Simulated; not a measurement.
# In2Se2 monolayer in a perpendicular field, part 2 of 3

What dipole does a perpendicular field induce in the In2Se2 monolayer, and does the gap follow? A positive field points along +c.

Plane-wave DFT, PBEsol-D3(BJ), built-in PAW (the session's first sound run).

So far. Step 2 (Relaxing the slab): The lattice constant a goes from 4.134 to 3.950 Å.

## Step 3: Atoms held, field 0

A sawtooth potential applies the field, turning back in the middle of the vacuum. With the dipole correction the typed value is the field outside the slab. The induced dipole is small, so the SCF threshold is tight.

The cell differs from the one that the last finished run ended in (c 34.086 → 23.355 Å).

Input file input.yaml:

```yaml
crystal:
  lattice:
    - [3.9502403591, 0.0, 0.0]
    - [-1.9751201795, 3.421008502, 0.0]
    - [0.0, 0.0, 23.3548576354]
  atoms:
    - { symbol: Se, position: [0.3333333333, 0.6666666667, 0.3853588037] }
    - { symbol: In, position: [0.0, 0.0, 0.4410555377] }
    - { symbol: In, position: [0.0, 0.0, 0.5589444623] }
    - { symbol: Se, position: [0.3333333333, 0.6666666667, 0.6146411963] }
kpoints:
  mp_grid: { grid: [12, 12, 1] }
  band_path:
    path: [[0, 0, 0], [0.5, 0, 0], [0.33333333, 0.33333333, 0], [0, 0, 0]]
    npoints: 16
hamiltonian:
  xc: pbesol
  dispersion: d3bj
scf:
  occupations: { method: fermi_dirac, width: 0.05 }
  convergence: { dr2_threshold: 1.0e-10 }
efield:
  axis: 3
  dipole_correction: true
  ramp_position: 0.97
  ramp_width: 0.06
  amplitude: 0
output:
  dos: { projected: true, e_range: [-6, 5] }
  bader: true
  write_potential: true
  write_density: true
  volumetric_format: npy
  elf: true
```

Started as:

```console
dft run input.yaml --threads 4 --pin off --max-ram 6144MiB --backend cpu --events-out ev --progress --plain --runs-dir out
```

Numbers of over 12 decimals in the logs are rounded to 6 here.

Log:

```text
[...]
Crystal: 4 atoms, lattice volume = 315.613 Å³
Basis set: ecut = 420 eV, 6247 PW (Γ)
Bands: 35, of which v1, the nominal top of the filled ones, is band 29 counted from 1 (28 counted from 0)
Symmetry: 6 space group operations
k-points: 19 of 144 (time reversal used)
[...]
SCF iter   1: F=—  HF=-21901.954466 eV  |F-HF|=—  |Δ(HF+E_count)|=         —  Δρ=2.89e-3  dr2=6.35e-2  ethr=1.77e-3  p=0.000 e·Å  D=3.16e-14 V/Å  ΔV_dip=-0.00 eV  dr2_dipole=3.64e-9  V_vac-E_F(+/−)=5.15/5.15 eV  ⟨swp⟩=7.9  Hψ=3242  notcnv=0
efield: sawtooth ramp at fractional position 0.9700 (set: `efield.ramp_position`, or a place that a band, a saddle search or an elastic batch's reference lends), width 0.0600; the density the first Hamiltonian is built on has a dipole p = 0.000 e·Å; the dipole correction subtracts the counter field D = 3.16e-14 V/Å, which shifts the + side's vacuum level by -0.00 eV against the − side's; the planar-averaged density in the ramp window peaks in size at 1.1e-5 e/Å³
[...]
SCF iter   2: F=—  HF=-21901.944336 eV  |F-HF|=—  |Δ(HF+E_count)|=   1.01e-2  Δρ=1.16e-3  dr2=1.76e-2  ethr=1.09e-4  p=0.000 e·Å  D=1.76e-5 V/Å  ΔV_dip=-0.00 eV  dr2_dipole=2.32e-8  V_vac-E_F(+/−)=5.02/5.02 eV  ⟨swp⟩=3.2  Hψ=1114  notcnv=0  defer=22
[...]
SCF iter  10: F=-21901.941630 eV  HF=-21901.941630 eV  |F-HF|=7.64e-11  |Δ(HF+E_count)|=   1.82e-9  Δρ=1.64e-7  dr2=6.88e-11  ethr=1.00e-12  p=0.000 e·Å  D=3.72e-8 V/Å  ΔV_dip=-0.00 eV  dr2_dipole=3.09e-12  V_vac-E_F(+/−)=5.06/5.06 eV  ⟨swp⟩=9.3  Hψ=2574  notcnv=0
SCF 1 converged in 10 iterations: F = -21901.941630 eV  dr2 = 6.88e-11
[...]
NSCF: frozen V_eff on 49 k-points
efield: sawtooth ramp at fractional position 0.9700 (kept from the solve that this one continues, or follows in the run), width 0.0600; the density the first Hamiltonian is built on has a dipole p = 0.000 e·Å; the dipole correction subtracts the counter field D = 3.72e-8 V/Å, which shifts the + side's vacuum level by -0.00 eV against the − side's; the planar-averaged density in the ramp window peaks in size at 1.0e-5 e/Å³
WARN: The output density's exchange-correlation potential varies sharply where the density is thin. Do not read a vacuum level from v_tot or v_xc, or from such a field of the output density. On a cell that repeats whose density bears no net charge and no dipole along the vacuum's axis use v_es (v_loc + v_h of the components); under efield.dipole_correction with no amplitude use v_es + v_field, which holds any externa [...]
SCF converged after 10 iterations
Free energy (F): -21901.941630 eV
[...]
Internal energy: -21901.941630 eV  (E = F + TS)
E sigma→0 (E₀):  -21901.941630 eV
Fermi energy:    -0.482261 eV
Dipole field:    D = -0.000002 V/Å  (p = -0.000003 e·Å, saw-weighted, corrected)
Work function:   Φ+ = 5.0550 eV   Φ− = 5.0550 eV
Levels:          The Fermi level and band energies are counted from a zero that moves with the ramp; work functions are not
[...]
--- Band table (eV; the first three rows and the last of 19) ---
  k-point 0: bands = [... 25 lower, -1.7985, -1.7203, -1.7203, -1.5692, 0.3567, 1.5319, 3.8000, 3.8000, ... 2 higher]
  k-point 1: bands = [... 25 lower, -2.1611, -1.8931, -1.8037, -1.5188, 0.7477, 1.9486, 3.3534, 3.8721, ... 2 higher]
  k-point 2: bands = [... 25 lower, -2.8674, -2.1329, -2.0167, -1.4876, 1.3134, 2.1651, 3.1461, 3.9492, ... 2 higher]
  k-point 18: bands = [... 25 lower, -4.3109, -3.2497, -2.7574, -2.5699, 1.0197, 1.8416, 2.5919, 3.5409, ... 2 higher]
--- Bader charges: 4 sites ---
  site symbol  charge [e]  shift [e]
     0     Se     -0.6670     0.0019
     1     In      0.6670     0.0019
     2     In      0.6670     0.0019
     3     Se     -0.6670     0.0019
  estimated error of the sums over rays = 2.9e-4 e
```

The job ended after 17 s (4 threads of Arm Neoverse V2, shared host; peak memory 0.77 GiB; 65 s of CPU time).

Numbers from this step:

```yaml
dipole_along_the_normal: -3.22e-6 e·Å
gap_along_the_path: 1.840 eV
smallest_direct_gap_along_the_path: 1.926 eV
ionisation_energy_upper_face: 6.056 eV
electron_affinity_upper_face: 4.216 eV
gap_the_smaller_of_path_and_mesh: 1.840 eV
```

Running mean over a fixed 2.8 Å (it still follows the layers) of the planar mean; the ramp of the sawtooth is left out. Table of electron's electrostatic potential energy less the Fermi level by z:

```csv
z (Å),electron's electrostatic potential energy less the Fermi level (eV)
3.0,5.06
3.5,5.05
4.0,5.05
4.5,5.05
5.0,5.05
5.5,5.05
6.0,5.02
6.5,4.88
7.0,4.28
7.5,3.05
8.0,1.48
8.5,-0.608
9.0,-2.85
9.5,-4.58
10.0,-4.68
10.5,-3.86
11.0,-2.97
11.5,-2.58
12.0,-2.63
12.5,-3.20
13.0,-4.13
13.5,-4.81
14.0,-4.20
14.5,-2.21
15.0,0.0400
15.5,1.98
16.0,3.44
16.5,4.54
17.0,4.94
17.5,5.03
18.0,5.05
18.5,5.05
19.0,5.05
19.5,5.05
20.0,5.05
```

The density of states has structure finer than the step of the table below, so its rows give means over 0.25 eV, whole bins alone (the curve runs from -6 to 2.82 eV). Peaks (eV: height): -5.670: 7.16, -3.630: 9.01, -2.750: 14.3, -2.360: 9.47, -1.950: 8.01, -1.010: 16.4, 2.270: 6.17.

The density of states by energy, zero at the Fermi level of the run, which the smearing sets inside the gap; means over each step:

```csv
energy (eV),density of states (states/eV a cell)
-5.75,2.66
-5.50,1.44
-5.25,0.875
-5.00,0.710
-4.75,0.617
-4.50,0.637
-4.25,0.972
-4.00,0.681
-3.75,3.28
-3.50,2.98
-3.25,1.51
-3.00,3.26
-2.75,5.80
-2.50,4.55
-2.25,4.86
-2.00,3.72
-1.75,3.43
-1.50,2.62
-1.25,1.80
-1.00,3.17
-0.75,0
-0.50,0
-0.25,0
0.00,0
0.25,0
0.50,0
0.75,0.00174
1.00,0.0878
1.25,0.291
1.50,2.49
1.75,3.99
2.00,4.09
2.25,3.28
2.50,0.936
```

Projected DOS per atom over height of the atomic layer and energy from the Fermi level. Layers: Se In In Se from below.

Ten even steps from '0' (0.00 states/eV) to '9' (2.05 states/eV), each cell a mean:
```
0110
3443
3553
1221
0000
0000
0000
0000
0000
2112
3113
5225
8118
9229
5225
3113
3223
1001
0000
1001
1111
2112
```
Columns: height of the atomic layer (Å) from 9 to 14.4 (not evenly spaced); rows upwards: energy from the Fermi level (eV) from -5.96 to 2.77.

Electronic bands along the path, in eV, zero at the Fermi level of the run, which the smearing sets inside the gap:

```csv
point,band 26,band 27,band 28,band 29,band 30,band 31,band 32,band 33
Γ,-1.32,-1.24,-1.24,-1.09,0.84,2.01,4.28,4.28
halfway,-2.76,-1.94,-1.80,-1.07,1.98,2.01,3.93,4.05
M,-2.57,-2.45,-2.25,-1.97,1.34,1.48,3.22,3.58
halfway,-3.19,-2.91,-2.35,-1.96,1.68,2.02,3.38,3.92
K,-3.83,-2.77,-2.28,-2.09,1.50,2.32,3.07,4.02
halfway,-2.70,-2.54,-2.30,-1.10,2.32,2.40,3.50,4.41
Γ,-1.32,-1.24,-1.24,-1.09,0.84,2.01,4.28,4.28
```

ELF in the ca plane at fractional y = 0.667, with atoms of Se within 0.2 Å of it. It is the smooth field of the valence electrons, not physical close to the nuclei.

Ten even steps from '0' (0.00) to '9' (0.87), each cell a mean:
```
00000000000000000112332222344322223321100000
00000000000000000000112222355332221100000000
00000000000000000123433222344322223432100000
00000000000000024678876422222222467887642100
00000000000000247999888742100124688899975210
00000000000001368998558752000025786479986310
00000000000001369996237752000025773269997410
00000000000001368998668752000025786589986310
00000000000000247899888642111124688899874200
00000000000000013567775322233222357777531000
```
Columns run along c (16.0 Å, from fractional 0.07 to 0.76 of the cell), rows up along a (4.0 Å). Atoms in or near the plane, at fractional coordinates: Se at (0.39, 0.33), Se at (0.61, 0.33).

Electrostatic potential energy in the ca plane at fractional y = 0.667, with atoms of Se within 0.2 Å of it. With pseudopotentials it is smooth inside the atoms' cores, unlike the true potential.

Ten even steps from '0' (-19 eV) to '9' (5 eV), each cell a mean:
```
99999999999999999999887666788766678899999999
99999999999999999999887556788765568899999999
99999999999999999999887667788876678899999999
99999999999999999987667778888887776678999999
99999999999999999851003788999988740015899999
99999999999999999711320589999998601311799999
99999999999999999602540489999998503530699999
99999999999999999720210589999998601211799999
99999999999999999862014788899988751026899999
99999999999999999988777777888877777778999999
```
Columns run along c (16.0 Å, from fractional 0.07 to 0.76 of the cell; values clipped at the 3rd and 97th percentile), rows up along a (4.0 Å). Atoms in or near the plane, at fractional coordinates: Se at (0.39, 0.33), Se at (0.61, 0.33).

Valence density in the ca plane at fractional y = 0.667, with atoms of Se within 0.2 Å of it. It is the smooth field of the valence electrons, not physical close to the nuclei.

Values in e/Å³, 6 rows by 16 columns, each cell a mean:
```
 0  0  0  0  0  0  0  0  0  0  0  0  0  0  0  0
 0  0  0  0  0  0  0  0  0  0  0  0  0  0  0  0
 0  0  0  0  0  0  0  1  0  0  0  0  1  0  0  0
 0  0  0  0  0  0  1 15  1  0  0  0 11  5  0  0
 0  0  0  0  0  0  1  9  1  0  0  0  6  3  0  0
 0  0  0  0  0  0  0  0  0  0  0  0  0  0  0  0
```
Columns run along c (16.0 Å, from fractional 0.07 to 0.76 of the cell), rows up along a (4.0 Å). Atoms in or near the plane, at fractional coordinates: Se at (0.39, 0.33), Se at (0.61, 0.33).

The gap is 1.84 eV, with the valence edge 6.06 eV and the conduction edge 4.22 eV under the upper vacuum level.

## Step 4: Atoms held, field 0.1 V/Å

input.yaml: that of step 3 with these lines changed.

```diff
@@ -26,6 +26,4 @@
   ramp_width: 0.06
-  amplitude: 0
+  amplitude: 0.1
 output:
-  dos: { projected: true, e_range: [-6, 5] }
-  bader: true
   write_potential: true
@@ -33,2 +31 @@
   volumetric_format: npy
-  elf: true
```

Log:

```text
[...]
Crystal: 4 atoms, lattice volume = 315.613 Å³
Basis set: ecut = 420 eV, 6247 PW (Γ)
Bands: 35, of which v1, the nominal top of the filled ones, is band 29 counted from 1 (28 counted from 0)
Symmetry: 6 space group operations
k-points: 19 of 144 (time reversal used)
[...]
k-point 0: bands = [... 25 lower, -1.8031, -1.7167, -1.7167, -1.5699, 0.3559, 1.5316, 3.7994, 3.7994, ... 2 higher]
  k-point 1: bands = [... 25 lower, -2.1575, -1.8972, -1.8005, -1.5194, 0.7469, 1.9482, 3.3513, 3.8715, ... 2 higher]
  k-point 2: bands = [... 25 lower, -2.8662, -2.1361, -2.0143, -1.4880, 1.3126, 2.1645, 3.1450, 3.9377, ... 2 higher]
  k-point 18: bands = [... 25 lower, -4.3105, -3.2512, -2.7568, -2.5703, 1.0191, 1.8411, 2.5913, 3.5403, ... 2 higher]
[key lines of the parts left out:]
SCF converged after 12 iterations
Free energy (F): -21901.944335 eV
Fermi energy:    -0.482874 eV
Dipole field:    D = 0.031024 V/Å  (p = 0.054112 e·Å, saw-weighted, corrected)
```

The job ended after 11 s (4 threads; peak memory 0.69 GiB).

The dipole is 0.0541 e·Å, and the gap 1.840 eV.

## Step 5: Atoms held, field -0.1 V/Å

input.yaml: that of step 4 with these lines changed.

```diff
@@ -26,3 +26,3 @@
   ramp_width: 0.06
-  amplitude: 0.1
+  amplitude: -0.1
 output:
```

Log:

```text
[...]
Crystal: 4 atoms, lattice volume = 315.613 Å³
Basis set: ecut = 420 eV, 6247 PW (Γ)
Bands: 35, of which v1, the nominal top of the filled ones, is band 29 counted from 1 (28 counted from 0)
Symmetry: 6 space group operations
k-points: 19 of 144 (time reversal used)
[...]
k-point 0: bands = [... 25 lower, -1.8031, -1.7167, -1.7167, -1.5699, 0.3559, 1.5316, 3.7994, 3.7994, ... 2 higher]
  k-point 1: bands = [... 25 lower, -2.1575, -1.8972, -1.8005, -1.5194, 0.7469, 1.9483, 3.3513, 3.8715, ... 2 higher]
  k-point 2: bands = [... 25 lower, -2.8662, -2.1361, -2.0143, -1.4880, 1.3126, 2.1645, 3.1450, 3.9377, ... 2 higher]
  k-point 18: bands = [... 25 lower, -4.3105, -3.2512, -2.7568, -2.5703, 1.0191, 1.8411, 2.5913, 3.5403, ... 2 higher]
[key lines of the parts left out:]
SCF converged after 12 iterations
Free energy (F): -21901.944335 eV
Fermi energy:    -0.482873 eV
Dipole field:    D = -0.031024 V/Å  (p = -0.054112 e·Å, saw-weighted, corrected)
```

Wall time 11 s (4 threads); peak memory 0.69 GiB; 44 s of CPU time.

The dipole is -0.0541 e·Å, and the gap 1.840 eV.

## Step 6: Single point, field 0.5 V/Å

input.yaml: that of step 5 with these lines changed.

```diff
@@ -26,3 +26,3 @@
   ramp_width: 0.06
-  amplitude: -0.1
+  amplitude: 0.5
 output:
```

Log:

```text
[...]
Crystal: 4 atoms, lattice volume = 315.613 Å³
Basis set: ecut = 420 eV, 6247 PW (Γ)
Bands: 35, of which v1, the nominal top of the filled ones, is band 29 counted from 1 (28 counted from 0)
Symmetry: 6 space group operations
k-points: 19 of 144 (time reversal used)
[...]
k-point 0: bands = [... 25 lower, -1.8709, -1.6718, -1.6718, -1.5864, 0.3369, 1.5247, 2.5959, 3.7843, ... 2 higher]
  k-point 1: bands = [... 25 lower, -2.1103, -1.9620, -1.7586, -1.5333, 0.7260, 1.9393, 2.6791, 3.3430, ... 2 higher]
  k-point 2: bands = [... 25 lower, -2.8425, -2.1946, -1.9788, -1.4996, 1.2907, 2.1482, 2.9180, 3.1596, ... 2 higher]
  k-point 18: bands = [... 25 lower, -4.3008, -3.2863, -2.7451, -2.5819, 1.0049, 1.8276, 2.5765, 3.5263, ... 2 higher]
[key lines of the parts left out:]
SCF converged after 12 iterations
Free energy (F): -21902.009307 eV
Fermi energy:    -0.498044 eV
Dipole field:    D = 0.155303 V/Å  (p = 0.270878 e·Å, saw-weighted, corrected)
```

It took 12 s on 4 threads; peak memory 0.69 GiB.

The dipole is 0.271 e·Å, and the gap 1.832 eV.

## Step 7: Single point, field -0.3 V/Å

input.yaml: that of step 6 with these lines changed.

```diff
@@ -26,4 +26,6 @@
   ramp_width: 0.06
-  amplitude: 0.5
+  amplitude: -0.3
 output:
+  dos: { projected: true, e_range: [-6, 5] }
+  bader: true
   write_potential: true
@@ -31 +33,2 @@
   volumetric_format: npy
+  elf: true
```

Log:

```text
[...]
Crystal: 4 atoms, lattice volume = 315.613 Å³
Basis set: ecut = 420 eV, 6247 PW (Γ)
Bands: 35, of which v1, the nominal top of the filled ones, is band 29 counted from 1 (28 counted from 0)
Symmetry: 6 space group operations
k-points: 19 of 144 (time reversal used)
[...]
k-point 2: bands = [... 25 lower, -2.8570, -2.1587, -1.9992, -1.4918, 1.3055, 2.1596, 3.1326, 3.5781, ... 2 higher]
  k-point 18: bands = [... 25 lower, -4.3069, -3.2631, -2.7526, -2.5742, 1.0144, 1.8366, 2.5864, 3.5357, ... 2 higher]
--- Bader charges: 4 sites ---
  site symbol  charge [e]  shift [e]
     0     Se     -0.6467     0.0019
     1     In      0.6708     0.0019
     2     In      0.6630     0.0019
     3     Se     -0.6871     0.0019
  estimated error of the sums over rays = 4.1e-4 e
[key lines of the parts left out:]
SCF converged after 13 iterations
Free energy (F): -21901.965985 eV
Fermi energy:    -0.487843 eV
Dipole field:    D = -0.093112 V/Å  (p = -0.162405 e·Å, saw-weighted, corrected)
```

Run time: 19 s. Hardware: 4 threads; peak memory 0.75 GiB.

The dipole is -0.162 e·Å, and the gap 1.837 eV.

## Step 8: Response, atoms held

This step: plane-wave DFT, PBEsol-D3(BJ), built-in PAW; response to a field along the normal, atoms held.

The dipoles give the slope, and the difference of two potentials shows where the field is screened.

This step gave:

- equivalent conductor thickness p/(ε₀AE): 7.246 Å
- distance between the outer atoms: 5.355 Å

The dipole of the cell by applied field:

```csv
applied field (V/Å),dipole of the cell (e·Å)
-0.300,-0.162
-0.100,-0.0541
0.000,-3.2e-6
0.100,0.0541
0.500,0.271
```

Local field over the applied field, running mean. From the potentials at -0.1 and 0.1 V/Å; running mean over 2.5 Å. Local field over applied field against z:

```csv
z (Å),local field over applied field
4.5,0.999
5.0,0.996
5.5,0.988
6.0,0.966
6.5,0.912
7.0,0.804
7.5,0.645
8.0,0.467
8.5,0.292
9.0,0.152
9.5,0.0810
10.0,0.0676
10.5,0.0689
11.0,0.0830
11.5,0.104
12.0,0.0994
12.5,0.0771
13.0,0.0677
13.5,0.0689
14.0,0.0935
14.5,0.187
15.0,0.341
15.5,0.519
16.0,0.694
16.5,0.842
17.0,0.933
17.5,0.975
18.0,0.991
18.5,0.997
19.0,0.999
```

Electrons, planar mean, per unit field. Table of induced electron density by z:

```csv
z (Å),induced electron density (e/Å³ per V/Å)
4.09,2.1e-6
4.53,5.7e-6
4.96,1.6e-5
5.25,3.0e-5
5.69,7.9e-5
6.13,2.0e-4
6.57,4.9e-4
7.01,0.00114
7.30,0.00188
7.74,0.00319
8.17,0.00332
8.61,0.00160
9.05,6.7e-4
9.49,4.4e-4
9.78,-4.1e-5
10.22,-0.00106
10.66,-5.8e-4
11.09,6.7e-4
11.53,3.6e-4
11.82,-3.6e-4
12.26,-6.7e-4
12.70,5.8e-4
13.14,0.00106
13.57,4.1e-5
13.87,-4.4e-4
14.30,-6.7e-4
14.74,-0.00160
15.18,-0.00332
15.62,-0.00319
16.06,-0.00188
16.35,-0.00114
16.79,-4.9e-4
17.22,-2.0e-4
17.66,-7.9e-5
18.10,-3.0e-5
18.39,-1.6e-5
18.83,-5.7e-6
19.27,-2.1e-6
```

The smaller of the gaps on the path and on the k-mesh, counted as 0 under 0.03 eV. Table of gap by applied field:

```csv
applied field (V/Å),gap (eV)
-0.300,1.84
-0.100,1.84
0.000,1.84
0.100,1.84
0.500,1.83
```

By hand: between -0.1 and 0.1 V/Å the dipole changes by 0.1082 e·Å, a slope of 0.5411 e·Å²/V. A perfect conductor of thickness t has p = ε₀AEt, so t = 180.95 × 0.5411 / 13.514 = 7.25 Å (e/ε₀ = 180.95 V·Å, A in Å²).

The induced dipole is that of a conductor 7.25 Å thick.

(Continued in part 3 of 3.)

[Logs are printed without paths, hosts, clocks, repeated set-up lines and the standing remarks that a program may print on its own settings, such as how far it seeks lower states.]

[Hosts, paths, dates, database ids (printed as entryN), source tags and the programs' standing remarks are cut or masked in the printed files.]

[Maps of the electrostatic potential energy from the program leave out the sawtooth potential of an applied field or a dipole correction, so their vacuum need not be flat; planar profiles and work functions include it.]

[The density of states shown here was stored with 400 of the rows of the run's finer table, so its peaks can read low, often by over a quarter, or be missed, and its means over a window can be off by a tenth or more.]
